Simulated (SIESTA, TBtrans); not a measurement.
# 1 layer of Ta in Au(100), on the host's in-plane sites: electron transport, first of a series, part 2 of 3

Aim: the trend of the conductance over a series that starts from 1 layer of Ta in Au(100), on the host's in-plane sites. The current runs along the third cell vector; the first and last atoms are layers of the leads.

SIESTA 5.4.2 and TBtrans 5.4.2; PBE, numerical atomic orbitals (SZP), PseudoDojo norm-conserving files converted to PSML; Green functions with half-infinite leads (the session's first sound run).

So far. Step 2 (Bulk run of the lead): SIESTA lists orbital radii in bohr. The longest on the lead's atoms, 6.13 bohr, is 3.24 Å, so two such orbitals overlap up to 6.49 Å; the nearest atoms of layers two apart are 10.63 Å apart. The projectors of the pseudopotentials let the Hamiltonian reach a little farther than the overlap. Step 3 (The junction at zero bias, 14 atoms, case layers 1): This run is periodic; the leads' self-energies come in only at the next step.

## Step 4: T(E) at 0 V, 14 atoms, case layers 1

This step: PBE, numerical atomic orbitals (SZP), PseudoDojo norm-conserving files converted to PSML; Hamiltonian of the periodic cell between leads' self-energies (TBtrans 5.4.2).

T(E) comes from the Green function of the saved Hamiltonian with both leads attached, energy by energy.

Input file TBT.fdf:

```
TS.Voltage 0 eV
TBT.HS DEV.TSHS
%block TBT.k
  18 0 0 0.0
  0 18 0 0.0
  0 0 1 0.0
%endblock TBT.k
%block TBT.Contour.line
  from -1.02 eV to 1.02 eV
  delta 0.04 eV
  method mid-rule
%endblock TBT.Contour.line
TBT.T.Bulk true
TBT.DOS.Gf true
TBT.T.Eig 0
TBT.Elecs.Eta 0.0001 eV
%include DEV.fdf
```

Started as:

```console
$ OMP_NUM_THREADS=1 mpirun -n 4 tbtrans TBT.fdf > s0.tbt0.out
```

The program printed:

```text
[set-up: chosen lines alone; mixer, timer, moment and ruler lines and repeats of a warning are left out throughout]
                           *  WELCOME TO TBtrans  *
reinit: Reading from file TBT.fdf
reinit: System Label: DEV
tbt: Number of transport k-points = 164
tbt: Electronic temperature (reference)             =  300.0000 K
tbt: No applied bias
tbt:           >> Electrodes <<
tbt: >> Left
tbt:   Chemical shift                               =    0.000000 eV
tbt:   Electronic temperature                       =  300.000000 K
tbt:   Electrode self-energy imaginary Eta          =  0.1000E-03 eV
tbt: >> Right
tbt:   Chemical shift                               =    0.000000 eV
tbt:   Electronic temperature                       =  300.000000 K
tbt:   Electrode self-energy imaginary Eta          =  0.1000E-03 eV
ts:              >> TBtrans contour <<
 Left principal cell is perfect!
 Right principal cell is perfect!
Region (6): [A]-device
  [ 5 -- 10 ]
  [ 1 -- 4 ]
  [ 5 -- 7 ]
  [ 11 -- 14 ]
  [ 9 -- 10 ]
Region (3): [TRI] device region
tbt: [memory] sum of electrode and sparse: 2.476 MB
tbt: Estimated file size of DEV.TBT.nc: 5.911 MB
[...]
Currents (ensure entire Fermi function window):
Left -> Right, V [V] / I [A]:  0.00000     V /  0.00000     A
Left -> Right, V [V] / P [W]:  0.00000     V /  0.00000     W
```

It took 33 s on 4 MPI ranks of Arm Neoverse V2, shared host; peak memory 0.17 GiB.

This step gave:

| Property | Result |
| --- | --- |
| transmission at the Fermi level | 0.4776 |
| open channels of the lead | 0.9287 |
| conductance | 0.4849 G₀ |
| conductance per area | 4.32e14 S/m² |

One spin. The transmission by energy, zero at the Fermi level:

energy (eV), transmission and a bar from the least value:
```
   -1.000      0.516 ##############
   -0.920      0.518 ##############
   -0.840      0.576 ##############################
   -0.800      0.571 #############################
   -0.720      0.537 ###################
   -0.600      0.560 ##########################
   -0.560      0.563 ##########################
   -0.520      0.562 ##########################
   -0.440      0.533 ##################
   -0.320      0.499 #########
   -0.240      0.492 #######
   -0.160      0.505 ###########
   -0.120      0.521 ###############
   -0.040      0.493 #######
    0.000      0.478 ###
    0.040      0.474 ##
    0.160      0.492 #######
    0.240      0.504 ##########
    0.320      0.466 
    0.440      0.480 ####
    0.520      0.493 #######
    0.600      0.497 #########
    0.680      0.500 #########
    0.720      0.497 #########
    0.800      0.491 #######
    0.920      0.489 ######
    1.000      0.500 #########
```

At the mean Fermi level; k in fractions of b1, b2. Transmission by k, the first 40 of 164 rows:

```csv
k1,k2,weight,t
-0.4444,0,0.006173,0.7286
-0.3889,0,0.006173,0.3661
-0.3333,0,0.006173,0.1304
-0.2778,0,0.006173,0.04874
-0.2222,0,0.006173,0.7329
-0.1667,0,0.006173,0.9558
-0.1111,0,0.006173,0.4638
-0.05556,0,0.006173,0.08698
0,0,0.003086,0.01522
0.5,0,0.003086,2.74e-12
-0.4444,0.05556,0.006173,0.6695
-0.3889,0.05556,0.006173,0.2226
-0.3333,0.05556,0.006173,0.08657
-0.2778,0.05556,0.006173,0.06735
-0.2222,0.05556,0.006173,0.7752
-0.1667,0.05556,0.006173,0.9392
-0.1111,0.05556,0.006173,0.4998
-0.05556,0.05556,0.006173,0.1744
0,0.05556,0.006173,0.08698
0.05556,0.05556,0.006173,0.1744
0.1111,0.05556,0.006173,0.4998
0.1667,0.05556,0.006173,0.9392
0.2222,0.05556,0.006173,0.7752
0.2778,0.05556,0.006173,0.06735
0.3333,0.05556,0.006173,0.08657
0.3889,0.05556,0.006173,0.2226
0.4444,0.05556,0.006173,0.6695
0.5,0.05556,0.006173,6.20e-12
-0.4444,0.1111,0.006173,0.3858
-0.3889,0.1111,0.006173,0.01143
-0.3333,0.1111,0.006173,0.002998
-0.2778,0.1111,0.006173,0.1503
-0.2222,0.1111,0.006173,0.8607
-0.1667,0.1111,0.006173,0.9187
-0.1111,0.1111,0.006173,0.6456
-0.05556,0.1111,0.006173,0.4998
0,0.1111,0.006173,0.4638
0.05556,0.1111,0.006173,0.4998
0.1111,0.1111,0.006173,0.6456
0.1667,0.1111,0.006173,0.9187
```

Mulliken DOS an atom, one spin over height of the atomic layer and energy from the Fermi level.

Ten even steps from '_' (0.10 states/eV) to '@' (1.10 states/eV), each cell a mean:
```
____::______
____--______
____--______
____::______
____--______
____--______
____==______
____@@______
____++______
____--______
____--______
__..**..____
____--______
____--______
::__++______
____==______
____==______
____::______
____::______
____==______
____++______
____--______
```
Columns: height of the atomic layer (Å) from 9.38 to 19.8; rows upwards: energy from the Fermi level (eV) from -1 to 1.

One spin. Table of open channels of the lead by energy, zero at the Fermi level:

energy (eV), open channels of the lead and a bar from the least value:
```
   -1.000       0.81 
   -0.960       0.81 
   -0.880       0.83 ###
   -0.840       0.83 ###
   -0.800       0.83 ###
   -0.720       0.83 ###
   -0.680       0.85 #######
   -0.640       0.87 ########
   -0.560       0.87 ########
   -0.520       0.87 ########
   -0.440       0.87 ########
   -0.400       0.87 ########
   -0.360       0.87 ########
   -0.280       0.88 ##########
   -0.240       0.90 #############
   -0.200       0.90 #############
   -0.120       0.93 #################
   -0.080       0.93 #################
   -0.040       0.93 #################
    0.000       0.93 #################
    0.040       0.95 ####################
    0.080       0.95 ####################
    0.120       0.95 ####################
    0.200       0.95 ####################
    0.240       0.95 ####################
    0.280       0.98 #######################
    0.360       0.97 ######################
    0.400       0.97 ######################
    0.440       0.97 ######################
    0.520       0.97 ######################
    0.560       0.99 #########################
    0.640       0.99 #########################
    0.680       1.00 ###########################
    0.720       1.03 ##############################
    0.800       1.00 ###########################
    0.840       1.00 ###########################
    0.880       1.00 ###########################
    0.960       1.00 ###########################
    1.000       1.00 ###########################
```

One spin; device region. Table of density of states, device by energy, zero at the Fermi level; read off at these points:

```csv
energy (eV),"density of states, device (states/eV)"
-1.000,1.02
-0.920,1.09
-0.880,1.19
-0.840,1.31
-0.800,1.13
-0.720,0.898
-0.640,0.947
-0.600,0.948
-0.520,1.06
-0.440,1.11
-0.360,1.43
-0.320,1.79
-0.240,1.19
-0.160,1.02
-0.120,1.14
-0.040,2.46
0.000,1.32
0.040,1.15
0.120,1.02
0.160,1.02
0.240,1.17
0.320,2.33
0.360,1.13
0.400,1.30
0.440,1.21
0.520,1.14
0.600,1.05
0.640,1.05
0.720,1.15
0.800,1.06
0.880,1.10
0.920,1.03
1.000,0.981
```

The conductance is 0.485 G0. By hand: With G0 = 2e²/h = 77.48 µS, G = 0.485 × 77.48 µS = 37.6 µS, a resistance of 26.6 kΩ a cell. Per area that is a resistance of 0.00231 Ω µm², or 1.12 fΩ m² once the contact resistance of the lead's 0.9366 channels (thermal mean) is taken off.

## Step 5: The junction at zero bias, 14 atoms, case layers 2

This step: PBE, numerical atomic orbitals (SZP), PseudoDojo norm-conserving files converted to PSML; periodic run of the junction (SIESTA 5.4.2).

System of this step: 2 layers of Ta in Au(100), on the host's in-plane sites. The cell holds 14 atoms: 12 Au and 2 Ta. Its edges and angles: a = 2.949 Å, b = 2.949 Å, c = 29.229 Å, α = 90.0°, β = 90.0°, γ = 90.0°. Regions: left electrode layer, 4 atoms (4 Au); scattering region, 6 atoms (4 Au and 2 Ta); right electrode layer, 4 atoms (4 Au). The structure's axis is c.

Changed here: layers 2.

Input file DEV.fdf:

```
SystemLabel DEV
NumberOfAtoms 14
NumberOfSpecies 2
%block ChemicalSpeciesLabel
  1 79 Au
  2 73 Ta
%endblock ChemicalSpeciesLabel
LatticeConstant 1.0 Ang
%block LatticeVectors
  2.948635 0.000000 0.000000
  0.000000 2.948635 0.000000
  0.000000 0.000000 29.228934
%endblock LatticeVectors
AtomicCoordinatesFormat Ang
%block AtomicCoordinatesAndAtomicSpecies
  0.000000 0.000000 1.042500 1
  1.474318 1.474318 3.127500 1
  0.000000 0.000000 5.212500 1
  1.474318 1.474318 7.297500 1
  0.000000 0.000000 9.382500 1
  1.474318 1.474318 11.467500 1
  0.000000 0.000000 13.562234 2
  1.474318 1.474318 15.666701 2
  0.000000 0.000000 17.761434 1
  1.474318 1.474318 19.846434 1
  0.000000 0.000000 21.931434 1
  1.474318 1.474318 24.016434 1
  0.000000 0.000000 26.101434 1
  1.474318 1.474318 28.186434 1
%endblock AtomicCoordinatesAndAtomicSpecies
XC.Functional GGA
XC.Authors PBE
PAO.BasisSize SZP
PAO.EnergyShift 0.01 Ry
PAO.SplitNorm 0.15
Mesh.Cutoff 300 Ry
ElectronicTemperature 300 K
Spin non-polarized
MaxSCFIterations 200
SCF.MustConverge true
SCF.DM.Tolerance 0.0001
SCF.H.Tolerance 0.001 eV
SCF.Mixer.Method Pulay
SCF.Mixer.Weight 0.05
SCF.Mixer.History 10
WriteMullikenPop 1
%block kgrid.MonkhorstPack
  10 0 0 0.0
  0 10 0 0.0
  0 0 2 0.0
%endblock kgrid.MonkhorstPack
%block TS.Elecs
  Left
  Right
%endblock TS.Elecs
%block TS.Elec.Left
  HS ELEC.TSHS
  DM-init bulk
  chemical-potential Left
  semi-inf-direction -A3
  electrode-position 1
  bulk true
  Eta 0.0001 eV
  Out-of-core true
  tbt.Out-of-core false
%endblock TS.Elec.Left
%block TS.Elec.Right
  HS ELEC.TSHS
  DM-init bulk
  chemical-potential Right
  semi-inf-direction +A3
  electrode-position end -1
  bulk true
  Eta 0.0001 eV
  Out-of-core true
  tbt.Out-of-core false
%endblock TS.Elec.Right
%block TS.ChemPots
  Left
  Right
%endblock TS.ChemPots
%block TS.ChemPot.Left
  mu V/2
  contour.eq
    begin
      C-Left
      T-Left
    end
%endblock TS.ChemPot.Left
%block TS.Contour.C-Left
  part circle
  from -130.0 eV + V/2 to -10 kT + V/2
  points 40
  method g-legendre
%endblock TS.Contour.C-Left
%block TS.Contour.T-Left
  part tail
  from prev to inf
  points 10
  method g-fermi
%endblock TS.Contour.T-Left
%block TS.ChemPot.Right
  mu -V/2
  contour.eq
    begin
      C-Right
      T-Right
    end
%endblock TS.ChemPot.Right
%block TS.Contour.C-Right
  part circle
  from -130.0 eV - V/2 to -10 kT - V/2
  points 40
  method g-legendre
%endblock TS.Contour.C-Right
%block TS.Contour.T-Right
  part tail
  from prev to inf
  points 10
  method g-fermi
%endblock TS.Contour.T-Right
TS.Elecs.Neglect.Principal true
TS.Contours.Eq.Pole 2.5 eV
%block TS.Contours.nEq
  neq
%endblock TS.Contours.nEq
%block TS.Contour.nEq.neq
  part line
  from -|V|/2 - 5 kT to |V|/2 + 5 kT
  delta 0.02 eV
  method mid-rule
%endblock TS.Contour.nEq.neq
Diag.ParallelOverK true
SaveElectrostaticPotential true
DM.UseSaveDM true
SolutionMethod diagon
TS.HS.Save true
```

Started as:

```console
$ OMP_NUM_THREADS=1 mpirun -n 4 siesta DEV.fdf > s1.scf0.out
```

The program printed:

```text
[...]
initatomlists: Number of atoms, orbitals, and projectors:     14   182   364
siesta: k-grid: Number of k-points = 116
Attempting to read DM from file... Failed...
InitMesh: MESH = 32 x 32 x 320 = 327680
[...]
iscf     Eharris(eV)        E_KS(eV)     FreeEng(eV)     dDmax    Ef(eV) dHmax(eV)
[...]
scf:   23   -51913.486585   -51913.486586   -51913.499286  0.000020 -1.645719  0.001785
   scf:   24   -51913.486585   -51913.486586   -51913.499287  0.000021 -1.645989  0.003059
   scf:   25   -51913.486586   -51913.486586   -51913.499287  0.000016 -1.646173  0.001792
   scf:   26   -51913.486585   -51913.486585   -51913.499287  0.000019 -1.646234  0.000623
[...]
SCF Convergence by DM+H criterion
max |DM_out - DM_in|         :     0.0000191062
max |H_out - H_in|      (eV) :     0.0006229619
SCF cycle converged after 26 iterations
siesta:         Total =  -51913.486585
siesta:         Fermi =      -1.646234
Job completed
```

Wall time 30 s (4 MPI ranks); peak memory 0.79 GiB.

Counted from each run's Fermi level, the end layer's on-site energies lie 0.0034 eV from those of the bulk electrode, a small step on average. The largest force on an atom between the electrode layers is 1.1 eV/Å, so this geometry lies well off its minimum at this level.

## Step 6: T(E) at 0 V, 14 atoms, case layers 2

This step: PBE, numerical atomic orbitals (SZP), PseudoDojo norm-conserving files converted to PSML; Hamiltonian of the periodic cell between leads' self-energies (TBtrans 5.4.2).

TBT.fdf is that of step 4.

Started as:

```console
$ OMP_NUM_THREADS=1 mpirun -n 4 tbtrans TBT.fdf > s1.tbt0.out
```

The program printed:

```text
[set-up: chosen lines alone; mixer, timer, moment and ruler lines and repeats of a warning are left out throughout]
                           *  WELCOME TO TBtrans  *
reinit: Reading from file TBT.fdf
reinit: System Label: DEV
tbt: Number of transport k-points = 164
tbt: Electronic temperature (reference)             =  300.0000 K
tbt: No applied bias
tbt:           >> Electrodes <<
tbt: >> Left
tbt:   Chemical shift                               =    0.000000 eV
tbt:   Electronic temperature                       =  300.000000 K
[...]
tbt:   Chemical shift                               =    0.000000 eV
tbt:   Electronic temperature                       =  300.000000 K
tbt:   Electrode self-energy imaginary Eta          =  0.1000E-03 eV
ts:              >> TBtrans contour <<
 Left principal cell is perfect!
 Right principal cell is perfect!
Region (6): [A]-device
  [ 5 -- 10 ]
  [ 1 -- 4 ]
  [ 5 -- 7 ]
  [ 11 -- 14 ]
  [ 8 -- 10 ]
Region (3): [TRI] device region
tbt: [memory] sum of electrode and sparse: 2.599 MB
tbt: Estimated file size of DEV.TBT.nc: 5.911 MB
[...]
Currents (ensure entire Fermi function window):
Left -> Right, V [V] / I [A]:  0.00000     V /  0.00000     A
Left -> Right, V [V] / P [W]:  0.00000     V /  0.00000     W
```

Wall time 33 s (4 MPI ranks); peak memory 0.18 GiB.

One spin. Table of transmission by energy, zero at the Fermi level:

```csv
energy (eV),transmission
-1.000,0.385
-0.960,0.364
-0.880,0.364
-0.840,0.370
-0.800,0.383
-0.720,0.366
-0.680,0.359
-0.640,0.351
-0.560,0.368
-0.520,0.376
-0.440,0.378
-0.400,0.387
-0.360,0.398
-0.280,0.397
-0.240,0.406
-0.200,0.419
-0.160,0.434
-0.120,0.424
-0.080,0.414
-0.040,0.435
0.000,0.436
0.040,0.426
0.080,0.403
0.120,0.399
0.160,0.426
0.200,0.418
0.240,0.422
0.280,0.403
0.360,0.422
0.400,0.408
0.440,0.430
0.520,0.409
0.560,0.408
0.640,0.417
0.680,0.451
0.720,0.449
0.800,0.467
0.840,0.463
0.880,0.520
0.920,0.547
0.960,0.542
1.000,0.540
```

The conductance is 0.429 G0, 12 % under that of the case layers 1. Per area that is a resistance of 0.00262 Ω µm², or 1.42 fΩ m² once the contact resistance of the lead's 0.9366 channels (thermal mean) is taken off.

## Step 7: The junction at zero bias, 16 atoms, case layers 3

This step: PBE, numerical atomic orbitals (SZP), PseudoDojo norm-conserving files converted to PSML; periodic run of the junction (SIESTA 5.4.2).

System of this step: 3 layers of Ta in Au(100), on the host's in-plane sites. The cell holds 16 atoms: 13 Au and 3 Ta. Its edges and angles: a = 2.949 Å, b = 2.949 Å, c = 33.418 Å, α = 90.0°, β = 90.0°, γ = 90.0°. Regions: left electrode layer, 4 atoms (4 Au); scattering region, 8 atoms (5 Au and 3 Ta); right electrode layer, 4 atoms (4 Au). The structure's axis is c.

Changed here: layers 3.

Edit DEV.fdf of step 5 so:

```diff
@@ -1,3 +1,3 @@
 SystemLabel DEV
-NumberOfAtoms 14
+NumberOfAtoms 16
 NumberOfSpecies 2
@@ -11,3 +11,3 @@
   0.000000 2.948635 0.000000
-  0.000000 0.000000 29.228934
+  0.000000 0.000000 33.418401
 %endblock LatticeVectors
@@ -23,8 +23,10 @@
   1.474318 1.474318 15.666701 2
-  0.000000 0.000000 17.761434 1
-  1.474318 1.474318 19.846434 1
-  0.000000 0.000000 21.931434 1
-  1.474318 1.474318 24.016434 1
-  0.000000 0.000000 26.101434 1
-  1.474318 1.474318 28.186434 1
+  0.000000 0.000000 17.771168 2
+  1.474318 1.474318 19.865901 1
+  0.000000 0.000000 21.950901 1
+  1.474318 1.474318 24.035901 1
+  0.000000 0.000000 26.120901 1
+  1.474318 1.474318 28.205901 1
+  0.000000 0.000000 30.290901 1
+  1.474318 1.474318 32.375901 1
 %endblock AtomicCoordinatesAndAtomicSpecies
```

Started as:

```console
$ OMP_NUM_THREADS=1 mpirun -n 4 siesta DEV.fdf > s2.scf0.out
```

The program printed:

```text
[...]
initatomlists: Number of atoms, orbitals, and projectors:     16   208   421
siesta: k-grid: Number of k-points = 116
Attempting to read DM from file... Failed...
InitMesh: MESH = 32 x 32 x 360 = 368640
[...]
iscf     Eharris(eV)        E_KS(eV)     FreeEng(eV)     dDmax    Ef(eV) dHmax(eV)
[...]
scf:   25   -57714.719596   -57714.719598   -57714.738820  0.000033 -1.723805  0.001570
   scf:   26   -57714.719591   -57714.719595   -57714.738820  0.000023 -1.724029  0.002065
   scf:   27   -57714.719593   -57714.719594   -57714.738820  0.000018 -1.724113  0.001383
   scf:   28   -57714.719592   -57714.719593   -57714.738820  0.000007 -1.724168  0.000840
[...]
SCF Convergence by DM+H criterion
max |DM_out - DM_in|         :     0.0000070105
max |H_out - H_in|      (eV) :     0.0008397635
SCF cycle converged after 28 iterations
siesta:         Total =  -57714.719593
siesta:         Fermi =      -1.724168
Job completed
```

Elapsed: 42 s, on 4 MPI ranks; peak memory 0.82 GiB.

Counted from each run's Fermi level, the end layer's on-site energies lie 0.0042 eV from those of the bulk electrode, a small step on average. The largest force on an atom between the electrode layers is 1.3 eV/Å, so this geometry lies well off its minimum at this level.

## Step 8: T(E) at 0 V, 16 atoms, case layers 3

This step: PBE, numerical atomic orbitals (SZP), PseudoDojo norm-conserving files converted to PSML; Hamiltonian of the periodic cell between leads' self-energies (TBtrans 5.4.2).

TBT.fdf is that of step 6.

Started as:

```console
$ OMP_NUM_THREADS=1 mpirun -n 4 tbtrans TBT.fdf > s2.tbt0.out
```

The program printed:

```text
[set-up: chosen lines alone; mixer, timer, moment and ruler lines and repeats of a warning are left out throughout]
                           *  WELCOME TO TBtrans  *
reinit: Reading from file TBT.fdf
reinit: System Label: DEV
tbt: Number of transport k-points = 164
tbt: Electronic temperature (reference)             =  300.0000 K
tbt: No applied bias
tbt:           >> Electrodes <<
tbt: >> Left
tbt:   Chemical shift                               =    0.000000 eV
tbt:   Electronic temperature                       =  300.000000 K
[...]
tbt:   Electronic temperature                       =  300.000000 K
tbt:   Electrode self-energy imaginary Eta          =  0.1000E-03 eV
ts:              >> TBtrans contour <<
 Left principal cell is perfect!
 Right principal cell is perfect!
Region (8): [A]-device
  [ 5 -- 12 ]
  [ 1 -- 4 ]
  [ 5 -- 7 ]
  [ 13 -- 16 ]
  [ 11 -- 12 ]
Region (3): [TRI] device region
tbt: [memory] sum of electrode and sparse: 2.974 MB
tbt: Estimated file size of DEV.TBT.nc: 6.741 MB
[...]
Currents (ensure entire Fermi function window):
Left -> Right, V [V] / I [A]:  0.00000     V /  0.00000     A
Left -> Right, V [V] / P [W]:  0.00000     V /  0.00000     W
```

The job ended after 34 s (4 MPI ranks; peak memory 0.19 GiB).

One spin. Table of transmission by energy, zero at the Fermi level:

energy (eV), transmission and a bar from the least value:
```
   -1.000      0.387 ###############
   -0.960      0.354 ###########
   -0.880      0.335 ########
   -0.840      0.319 ######
   -0.800      0.311 #####
   -0.720      0.289 ###
   -0.680      0.291 ###
   -0.640      0.267 
   -0.560      0.285 ##
   -0.520      0.275 #
   -0.440      0.288 ###
   -0.400      0.310 #####
   -0.360      0.327 #######
   -0.280      0.383 ##############
   -0.240      0.425 ###################
   -0.200      0.439 #####################
   -0.120      0.463 ########################
   -0.080      0.465 ########################
   -0.040      0.453 #######################
    0.000      0.440 #####################
    0.040      0.410 ##################
    0.080      0.381 ##############
    0.120      0.374 #############
    0.200      0.365 ############
    0.240      0.378 ##############
    0.280      0.408 #################
    0.360      0.341 #########
    0.400      0.335 ########
    0.440      0.342 #########
    0.520      0.385 ##############
    0.560      0.427 ####################
    0.640      0.439 #####################
    0.680      0.426 ####################
    0.720      0.432 ####################
    0.800      0.426 ####################
    0.840      0.424 ###################
    0.880      0.511 ##############################
    0.960      0.493 ############################
    1.000      0.461 ########################
```

The conductance is 0.432 G0, 11 % under that of the case layers 1. Per area that is a resistance of 0.00259 Ω µm², or 1.40 fΩ m² once the contact resistance of the lead's 0.9366 channels (thermal mean) is taken off.

(Continued in part 3 of 3.)

[Logs are printed without paths, hosts, clocks, repeated set-up lines and the standing remarks that a program may print on its own settings, such as how far it seeks lower states.]

[Hosts, paths, dates, database ids (printed as entryN), source tags and the programs' standing remarks are cut or masked in the printed files.]

[The hand estimate by Mott's formula is printed only where it lies within 25 % of the full integral.]
